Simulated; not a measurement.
# Ir(111) / 3.5 Å vacuum / Pt(111) under bias, part 2 of 2

Aim: the current through Ir(111) / 3.5 Å vacuum / Pt(111) against voltage, with the density solved under bias.

unnamed code; plane-wave DFT, LDA, PAW files; density and current solved under bias between two reservoirs (Landauer), atoms on ideal sites; PAW set soft_1 (the session's first sound run).

So far: Set-up; Under bias.

## Step 2: Under bias (continued)

Electrostatic potential energy in the ca plane at fractional y = 0.667, with atoms of Ir and Pt within 0.2 Å of it. With pseudopotentials it is smooth inside the atoms' cores, unlike the true potential.

Values in eV, 5 rows by 16 columns, each cell a mean:
```
 17   2  -4   8 -10  17  15  21  22   1  -1  19  15  18  -8   8
  7   8   4  13   1  14  -4  17  22   9   8  14  -3  17   2  13
-20  16  17  19  16   3 -46   2  23  19  18  -4 -45   8  17  19
-26  17  18  20  17   0 -50  -2  23  20  19  -8 -49   6  18  20
 -1  12  10  15   7  12 -19  13  22  12  11   9 -19  15   9  16
```
Columns run along c (16.0 Å, from fractional 0.36 to 0.61 of the cell; values clipped at the 3rd and 97th percentile), rows up along a (2.7 Å). Atoms in or near the plane, at fractional coordinates: Ir at (0.46, 0.33), Pt at (0.55, 0.33).

The biased cycles converged, and the potential of a lead differs from one period to the next by at most 55 meV, more than the few hundredths of an eV wanted.

By hand: at 1.6 V the transmission averages 0.376 per spin between −V/2 and V/2, so I ≈ G0 T V = 7.748×10⁻⁵ S × 0.376 × 1.6 V = 4.7e-5 A, against 4.7e-5 A from the program's sum.

## Step 3: Differences of the sweep

This step: plane-wave DFT, LDA, PAW files; density and current solved under bias between two reservoirs (Landauer), differences of the sweep; PAW set soft_1.

dI/dV by differences against bias:

```
bias (V)  dI/dV by differences (G0 a cell)
  -1.200                             0.427
  -0.400                             0.621
   0.400                             0.397
   1.200                             0.356
```

Rectification, by row:

```
|V| (V)  I(+V) / |I(-V)|
    0.8           0.6393
    1.6           0.7182
```

## Step 4: The same junction, with changed settings: hamiltonian.xc = "revpbe"

The run is repeated with changed settings as a check of sensitivity.

This step: plane-wave DFT, revPBE, PAW files; density and current solved under bias between two reservoirs (Landauer), atoms on ideal sites; changed: hamiltonian.xc = "revpbe"; PAW set soft_1.

File input.yaml:

```yaml
crystal:
  lattice:
    - [2.7148657757, 0.0, 0.0]
    - [-1.3574328878, 2.3511427296, 0.0]
    - [0.0, 0.0, 63.2916317932]
  atoms:
    - { symbol: Ir, position: [0.0, 0.0, 0.1105991393] }
    - { symbol: Ir, position: [0.3333333333, 0.6666666667, 0.145622389] }
    - { symbol: Ir, position: [0.6666666667, 0.3333333333, 0.1806456387] }
    - { symbol: Ir, position: [0.0, 0.0, 0.2156688883] }
    - { symbol: Ir, position: [0.3333333333, 0.6666666667, 0.250692138] }
    - { symbol: Ir, position: [0.6666666667, 0.3333333333, 0.2857153877] }
    - { symbol: Ir, position: [0.0, 0.0, 0.3207386374] }
    - { symbol: Ir, position: [0.3333333333, 0.6666666667, 0.3557618871] }
    - { symbol: Ir, position: [0.6666666667, 0.3333333333, 0.3907851368] }
    - { symbol: Ir, position: [0.0, 0.0, 0.4258083865] }
    - { symbol: Ir, position: [0.3333333333, 0.6666666667, 0.4608316362] }
    - { symbol: Pt, position: [0.0, 0.0, 0.5161312058] }
    - { symbol: Pt, position: [0.3333333333, 0.6666666667, 0.5534581713] }
    - { symbol: Pt, position: [0.6666666667, 0.3333333333, 0.5907851368] }
    - { symbol: Pt, position: [0.0, 0.0, 0.6281121023] }
    - { symbol: Pt, position: [0.3333333333, 0.6666666667, 0.6654390678] }
    - { symbol: Pt, position: [0.6666666667, 0.3333333333, 0.7027660333] }
    - { symbol: Pt, position: [0.0, 0.0, 0.7400929988] }
    - { symbol: Pt, position: [0.3333333333, 0.6666666667, 0.7774199642] }
    - { symbol: Pt, position: [0.6666666667, 0.3333333333, 0.8147469297] }
    - { symbol: Pt, position: [0.0, 0.0, 0.8520738952] }
    - { symbol: Pt, position: [0.3333333333, 0.6666666667, 0.8894008607] }
kpoints:
  mp_grid: { grid: [8, 8, 1] }
hamiltonian:
  xc: revpbe
  pseudopotentials: { kind: paw, paw: { folder: soft_1 } }
scf:
  occupations: { method: fermi_dirac, width: 0.1 }
  max_iter: 80
output:
  current_voltage:
    leads: [[4, 5], [15, 16]]
    bias: [0.8, -0.8, 1.6, -1.6]
    kmesh: [18, 18]
    de: 0.036
    electrode_ends: [10, 11]
  write_potential: true
  write_density: true
  volumetric_format: npy
```

On the command line:

```console
$ dft run input.yaml --threads 4 --pin off --max-ram 15360MiB --backend cpu --events-out ev --progress --plain --runs-dir out
```

Numbers of over 12 decimals in the logs are rounded to 6 here.

What it wrote:

```text
[...]
Crystal: 22 atoms, lattice volume = 403.993 Å³
Basis set: ecut = 420 eV, 7993 PW (Γ)
Bands: 231, of which v1, the nominal top of the filled ones, is band 193 counted from 1 (192 counted from 0)
Symmetry: 6 space group operations
[...]
k-points: 10 of 64 (time reversal used)
[...]
SCF iter   1: F=—  HF=-269306.950655 eV  |F-HF|=—  |Δ(HF+E_count)|=         —  Δρ=1.59e-1  dr2=2.11e4  ethr=3.10e-3  ⟨swp⟩=6.6  Hψ=8634  notcnv=0  defer=49
[...]
SCF iter  13: F=-269288.494988 eV  HF=-269288.494988 eV  |F-HF|=5.05e-8  |Δ(HF+E_count)|=   6.98e-9  Δρ=1.78e-6  dr2=5.48e-8  ethr=2.60e-11  ⟨swp⟩=12.7  Hψ=7665  notcnv=0
SCF 1 converged in 13 iterations: F = -269288.494988 eV  dr2 = 5.48e-8
[...]
bias +0 V, iteration  1: dr2 1.39e-1 eV, mean Fermi level 18.4417 eV
bias +0 V, iteration  2: dr2 2.85e-3 eV, mean Fermi level 18.4424 eV
bias +0 V, iteration  3: dr2 1.39e-3 eV, mean Fermi level 18.4426 eV
bias +0 V, iteration  4: dr2 2.07e-4 eV, mean Fermi level 18.4429 eV
bias +0 V, iteration  5: dr2 5.10e-5 eV, mean Fermi level 18.4432 eV
bias +0 V, iteration  6: dr2 5.89e-6 eV, mean Fermi level 18.4432 eV
bias +0 V, iteration  7: dr2 5.79e-7 eV, mean Fermi level 18.4432 eV
bias +0 V, iteration  8: dr2 1.61e-7 eV, mean Fermi level 18.4432 eV
bias +0 V, iteration  9: dr2 2.56e-8 eV, mean Fermi level 18.4432 eV
bias +0.8 V, iteration  1: dr2 3.55e3 eV, mean Fermi level 18.5095 eV
bias +0.8 V, iteration  2: dr2 6.90e2 eV, mean Fermi level 18.4921 eV
bias +0.8 V, iteration  3: dr2 7.17e0 eV, mean Fermi level 18.4473 eV
bias +0.8 V, iteration  4: dr2 5.83e-2 eV, mean Fermi level 18.4548 eV
bias +0.8 V, iteration  5: dr2 4.90e-3 eV, mean Fermi level 18.4567 eV
bias +0.8 V, iteration  6: dr2 2.67e-4 eV, mean Fermi level 18.4570 eV
bias +0.8 V, iteration  7: dr2 1.18e-4 eV, mean Fermi level 18.4568 eV
bias +0.8 V, iteration  8: dr2 2.43e-6 eV, mean Fermi level 18.4567 eV
bias +0.8 V, iteration  9: dr2 1.61e-6 eV, mean Fermi level 18.4567 eV
bias +0.8 V, iteration 10: dr2 7.27e-8 eV, mean Fermi level 18.4567 eV
bias -0.8 V, iteration  1: dr2 1.68e1 eV, mean Fermi level 18.4377 eV
bias -0.8 V, iteration  2: dr2 1.77e0 eV, mean Fermi level 18.4358 eV
bias -0.8 V, iteration  3: dr2 2.67e-2 eV, mean Fermi level 18.4369 eV
bias -0.8 V, iteration  4: dr2 2.25e-3 eV, mean Fermi level 18.4371 eV
bias -0.8 V, iteration  5: dr2 1.36e-3 eV, mean Fermi level 18.4357 eV
bias -0.8 V, iteration  6: dr2 2.80e-4 eV, mean Fermi level 18.4359 eV
bias -0.8 V, iteration  7: dr2 5.57e-5 eV, mean Fermi level 18.4360 eV
bias -0.8 V, iteration  8: dr2 1.21e-6 eV, mean Fermi level 18.4360 eV
bias -0.8 V, iteration  9: dr2 7.40e-7 eV, mean Fermi level 18.4360 eV
bias -0.8 V, iteration 10: dr2 3.56e-7 eV, mean Fermi level 18.4360 eV
bias -0.8 V, iteration 11: dr2 9.37e-9 eV, mean Fermi level 18.4360 eV
bias +1.6 V, iteration  1: dr2 9.52e1 eV, mean Fermi level 18.4854 eV
bias +1.6 V, iteration  2: dr2 8.92e1 eV, mean Fermi level 18.4713 eV
bias +1.6 V, iteration  3: dr2 9.66e0 eV, mean Fermi level 18.4780 eV
bias +1.6 V, iteration  4: dr2 1.23e-1 eV, mean Fermi level 18.4783 eV
bias +1.6 V, iteration  5: dr2 1.33e-2 eV, mean Fermi level 18.4785 eV
bias +1.6 V, iteration  6: dr2 1.07e-2 eV, mean Fermi level 18.4778 eV
bias +1.6 V, iteration  7: dr2 7.00e-3 eV, mean Fermi level 18.4767 eV
bias +1.6 V, iteration  8: dr2 2.02e-3 eV, mean Fermi level 18.4767 eV
bias +1.6 V, iteration  9: dr2 1.19e-3 eV, mean Fermi level 18.4771 eV
bias +1.6 V, iteration 10: dr2 4.00e-5 eV, mean Fermi level 18.4772 eV
[...]
bias -1.6 V, iteration  4: dr2 4.34e-1 eV, mean Fermi level 18.4389 eV
bias -1.6 V, iteration  5: dr2 7.16e-2 eV, mean Fermi level 18.4397 eV
bias -1.6 V, iteration  6: dr2 5.16e-2 eV, mean Fermi level 18.4344 eV
bias -1.6 V, iteration  7: dr2 5.13e-3 eV, mean Fermi level 18.4357 eV
bias -1.6 V, iteration  8: dr2 2.56e-4 eV, mean Fermi level 18.4368 eV
bias -1.6 V, iteration  9: dr2 1.04e-4 eV, mean Fermi level 18.4363 eV
bias -1.6 V, iteration 10: dr2 7.28e-4 eV, mean Fermi level 18.4357 eV
bias -1.6 V, iteration 11: dr2 2.49e-5 eV, mean Fermi level 18.4361 eV
bias -1.6 V, iteration 12: dr2 1.10e-6 eV, mean Fermi level 18.4362 eV
bias -1.6 V, iteration 13: dr2 2.24e-7 eV, mean Fermi level 18.4362 eV
bias -1.6 V, iteration 14: dr2 1.59e-7 eV, mean Fermi level 18.4362 eV
bias -1.6 V, iteration 15: dr2 3.93e-8 eV, mean Fermi level 18.4362 eV
transmission: 134 of 1332 steps passed
transmission: 269 of 1332 steps passed
[...]
transmission: 1332 of 1332 steps passed
[...]
SCF converged after 13 iterations
Free energy (F): -269288.494988 eV
[...]
Internal energy: -269287.390807 eV  (E = F + TS)
E sigma→0 (E₀):  -269287.942898 eV
Entropy (-TS):   -1.104181 eV (-50.190 meV/atom)
Fermi energy:    18.439836 eV
[...]
--- Band table (eV; the first three rows and the last of 10) ---
  k-point 0: bands = [... 189 lower, 17.2097, 17.2381, 17.2381, 17.3806, 17.3806, 17.4500, 17.4500, 17.4790, ... 34 higher]
  k-point 1: bands = [... 189 lower, 17.0761, 17.0984, 17.2207, 17.3111, 17.3485, 17.4156, 17.4393, 17.5481, ... 34 higher]
  k-point 2: bands = [... 189 lower, 17.2874, 17.3182, 17.4684, 17.4723, 17.4856, 17.6598, 17.6754, 17.8340, ... 34 higher]
  k-point 9: bands = [... 189 lower, 18.5433, 18.5696, 18.7744, 18.8607, 18.9527, 19.1150, 19.1302, 19.2815, ... 34 higher]
--- Current–voltage curve ---
[...]
electrodes : end at 29.17 and 32.67 Å
  density    : 252 bands, filled at a thermal energy of 1.000e-1 eV; current at 300 K
[...]
-0.8    -3.8111e-5          -3.7727e-5           -3.8137e-5       4.9698e-7     -0.610          -9.18e-3           34.1   11
[...]
-1.6    -6.4495e-5          -6.5614e-5           -6.4520e-5       4.9783e-8     -1.298          -1.99e-2           37.9   15
  At 0 V the conductance is 3.6005e-5 S, 5.6408e14 S/m².
```

The job ended after 15 min (4 threads of Arm Neoverse V1, shared host; peak memory 2.5 GiB; 51 min of CPU time).

This step gave:

| Quantity | Value |
| --- | --- |
| free energy | -269288.4950 eV |
| energy at zero smearing | -269287.9429 eV |
| Fermi energy | 18.44 eV |
| conductance at 0 V | 5.64e14 S/m² |
| conductance at 0 V per cell | 0.4647 G₀ |
| current at 0.8 V | 2.44e-5 A |
| voltage drop at 0.8 V | 0.6958 V |
| current at -0.8 V | -3.81e-5 A |
| voltage drop at -0.8 V | -0.6104 V |
| current at 1.6 V | 4.62e-5 A |
| current at -1.6 V | -6.45e-5 A |
| voltage drop at -1.6 V | -1.298 V |
| I/V at the lowest positive bias, per cell | 0.3933 G₀ |

Cell area 6.383 Å². Table of current through one cell, I by bias:

```
bias (V)  current through one cell, I (μA)
   -1.60                             -64.5
   -0.80                             -38.1
    0.00                                 0
    0.80                              24.4
    1.60                              46.2
```

Curves for up to five of the biases; the window between the two Fermi levels is ±V/2. Transmission per spin, zone mean against energy, zero at the mean Fermi level; read off at these points:

```
energy (eV)    0 V  0.8 V  -0.8 V  1.6 V  -1.6 V
      -1.04      -      -       -  0.412   0.515
      -1.00      -      -       -  0.376   0.514
      -0.90      -      -       -  0.415   0.467
      -0.80      -      -       -  0.424   0.439
      -0.72      -      -       -  0.438   0.477
      -0.70      -      -       -  0.437   0.484
      -0.65      -  0.473   0.701  0.426   0.540
      -0.60      -  0.483   0.692  0.415   0.567
      -0.54      -  0.499   0.633  0.400   0.654
      -0.50      -  0.482   0.596  0.398   0.669
      -0.40      -  0.476   0.622  0.413   0.627
      -0.30      -  0.457   0.690  0.329   0.655
      -0.20  0.557  0.430   0.712  0.351   0.617
      -0.14  0.526  0.432   0.736  0.350   0.607
      -0.10  0.497  0.410   0.723  0.346   0.599
       0.00  0.463  0.440   0.660  0.359   0.582
       0.10  0.443  0.338   0.587  0.370   0.593
       0.20  0.436  0.320   0.531  0.359   0.552
       0.22  0.446  0.309   0.514  0.364   0.546
       0.30      -  0.327   0.487  0.370   0.494
       0.40      -  0.370   0.414  0.321   0.413
       0.50      -  0.391   0.388  0.332   0.372
       0.60      -  0.378   0.380  0.361   0.358
       0.70      -      -       -  0.377   0.346
       0.80      -      -       -  0.394   0.341
       0.90      -      -       -  0.399   0.328
       1.00      -      -       -  0.400   0.330
```

The open channels of the leads at 0 V, zone mean by energy, zero at the Fermi level:

```
energy (eV)  channels left  channels right
     -0.288           1.45            1.83
     -0.252           1.45            1.76
     -0.216           1.45            1.75
     -0.180           1.41            1.68
     -0.144           1.41            1.70
     -0.108           1.41            1.63
     -0.072           1.45            1.50
     -0.036           1.52            1.46
      0.000           1.56            1.43
      0.036           1.65            1.37
      0.072           1.69            1.26
      0.108           1.65            1.13
      0.144           1.73            1.02
      0.180           1.80            1.02
      0.216           1.84            1.04
      0.252           1.78            1.06
      0.288           1.71            1.06
```

The Hartree potential energy less that at 0 V, planar mean (0.8 V) oscillates, so the rows of the table below give means over windows of 5 Å about each position, cut where the curve ends. Its maxima inside the range that stand out by 2 % of the span (Å: eV): 6.3: 0.415, 15.9: 0.403, 18.2: 0.394, 20.3: 0.375, 22.6: 0.376, 24.7: 0.371, 26.9: 0.358, 33.6: -0.293, 36.3: -0.324, 38.5: -0.321, 40.8: -0.324, 43.3: -0.331, 45.7: -0.340, 47.9: -0.355. Its minima: 15.0: 0.382, 17.0: 0.365, 19.2: 0.350, 21.6: 0.340, 23.9: 0.333, 25.7: 0.321, 32.7: -0.322, 35.1: -0.358, 37.4: -0.354, 39.6: -0.365, 42.0: -0.366, 44.5: -0.377, 46.8: -0.383, 57.0: -0.388.

The Hartree potential energy less that at 0 V, planar mean by z; means over each step:

```
z (Å)  0.8 V (eV)  -0.8 V (eV)  1.6 V (eV)  -1.6 V (eV)
    0       0.106       -0.110       0.224       -0.204
    5       0.350       -0.349       0.709       -0.683
   10       0.410       -0.401       0.829       -0.796
   15       0.390       -0.372       0.787       -0.749
   20       0.362       -0.327       0.726       -0.687
   25       0.344       -0.299       0.683       -0.644
   30       0.108       -0.104       0.169       -0.266
   35      -0.329        0.286      -0.675        0.583
   40      -0.341        0.292      -0.689        0.628
   45      -0.354        0.334      -0.704        0.688
   50      -0.374        0.375      -0.740        0.764
   55      -0.385        0.391      -0.762        0.791
   60      -0.229        0.227      -0.442        0.466
```

With the changed settings the conductance at 0 V moves by -1.8 % from the earlier run's 5.7e14 S/m².

## Step 5: What came out

| Quantity | Value |
| --- | --- |
| conductance at 0 V | 5.7e14 S/m² |
| current density at -1.6 V | -1.02e15 A/m² |
| current density at -0.8 V | -6.03e14 A/m² |
| current density at 0.8 V | 3.85e14 A/m² |
| current density at 1.6 V | 7.31e14 A/m² |
| voltage drop at 1.6 V | 1.39 V |

The junction passes 7.3e14 A/m² at 1.6 V and has a conductance of 5.7e14 S/m² at 0 V. With 0.47 G0 per surface cell the junction passes 33 % of the leads' 1.4 channels, far from deep tunnelling. 87.2 % of the bias falls between the cuts in the two leads at 1.6 V, the rest at the reservoirs. From 0.8 to 1.6 V in size, I/V changes by a factor of 0.95 on the positive branch (near linear) and 0.84 on the negative one (sublinear). At ±1.6 V the current is 1.4 times larger when the upper lead has the higher Fermi level, and the half mesh gives the same sense (1.5). The leads' potential fails to repeat by up to 55 meV, more than the few hundredths of an eV wanted. On every other k-point the current differs by up to 7.8 % (at 1.6 V), a sign, though no proof, that the mesh serves. Spin-orbit coupling is left out, which matters for Ir and Pt. Pt(111) is compressed by 2.1 % in plane to fit Ir(111), at its own atomic volume.

[Logs are printed without paths, hosts, clocks, repeated set-up lines and the standing remarks that a program may print on its own settings, such as how far it seeks lower states.]

[Hosts, paths, dates, database ids (printed as entryN), source tags and the programs' standing remarks are cut or masked in the printed files.]
